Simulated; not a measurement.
# CrGe2N4 bilayer, AA': dipole of the cell against applied field, fitted and tested on a withheld row

System: CrGe2N4 bilayer, AA', 8 N, 4 Ge and 2 Cr in the cell. Cell as run: a = 2.942, b = 2.942, c = 35.459 Å, angles 90.0, 90.0, 120.0°, 14 atoms. From the study “CrGe2N4 bilayer (AA') in a perpendicular field”.

Method: plane-wave DFT, PBE-D3(BJ), built-in PAW; response to a field along the normal, atoms held. The program's warnings: xc potential rough in thin density. Semilocal functionals give gaps that are too small, and excitons are not included. The first relaxation ran with spin and lost its moment, and the later runs have none; other magnetic states were not tried. Spin-orbit coupling is left out. The outer anions sit over the metal atoms, one of several polytypes of such layers and not the lowest for every compound.

Results; the value marked ? is withheld:

| applied field (V/Å) | dipole of the cell (e·Å) |
| --- | --- |
| -0.2 | -0.1479 |
| -0.1 | -0.0735 |
| 0 | 0.0000 |
| 0.1 | ? |
| 0.2 | 0.1479 |
| 0.35 | 0.2607 |

**Question.** Fit the rows given and predict the dipole of the cell at applied field = 0.1 V/Å.

**Law.** In a weak field the induced dipole is proportional to the field, so the points should lie on a straight line whose intercept is the permanent dipole. In symbols, p = c0 + c1 F, with dipole of the cell in e·Å.

**Fit.** Least squares on 5 rows: the means are 0.05 for F and 0.03744 for the value; the sums about the means are Sxx = 0.2 and Sxy = 0.148395. So c1 = Sxy/Sxx = 0.741975 and c0 = 0.03744 − c1 × 0.05 = 3.4125e-4.

| applied field (V/Å) | computed | fit | computed − fit |
| --- | --- | --- | --- |
| -0.2 | -0.1479 | -0.14805 | 0.00015 |
| -0.1 | -0.0735 | -0.07386 | 0.00036 |
| 0 | 0.0000 | 0.00034 | -0.00034 |
| 0.2 | 0.1479 | 0.14874 | -0.00084 |
| 0.35 | 0.2607 | 0.26003 | 0.00067 |

The slope, 0.742 e Å²/V, is the response of the cell; times 14.40 eV Å it is a polarisability volume α of 10.7 Å³. Over the cell's area of 7.494 Å², 4πα/A = 17.9 Å, which in a slab model is d (1 − 1/ε).

**Prediction.** At applied field = 0.1 V/Å the law predicts 0.07454 e·Å. The computed value is 0.0735 e·Å, 0.00104 below the prediction (1.4 % of it). The row lies between fitted rows, so this is an interpolation. The miss is 2 times the rms residual of the fit, 0.00053.

Wall times in the study that this comes from, which may hold more runs than are used here (PBE-D3(BJ), CrGe2N4, 14 atoms, k-mesh 18×18×1, cutoff 420 eV), all on 4 threads of Arm Neoverse V1, shared host:

| run | runs | wall time |
| --- | --- | --- |
| SCF, bands and DOS | 2 | 87 s to 1.8 min each |
| SCF and bands | 4 | 73 to 76 s each |

[Hosts, paths, dates, database ids (printed as entryN), source tags and the programs' standing remarks are cut or masked in the printed files.]

[Maps of the electrostatic potential energy from the program leave out the sawtooth potential of an applied field or a dipole correction, so their vacuum need not be flat; planar profiles and work functions include it.]
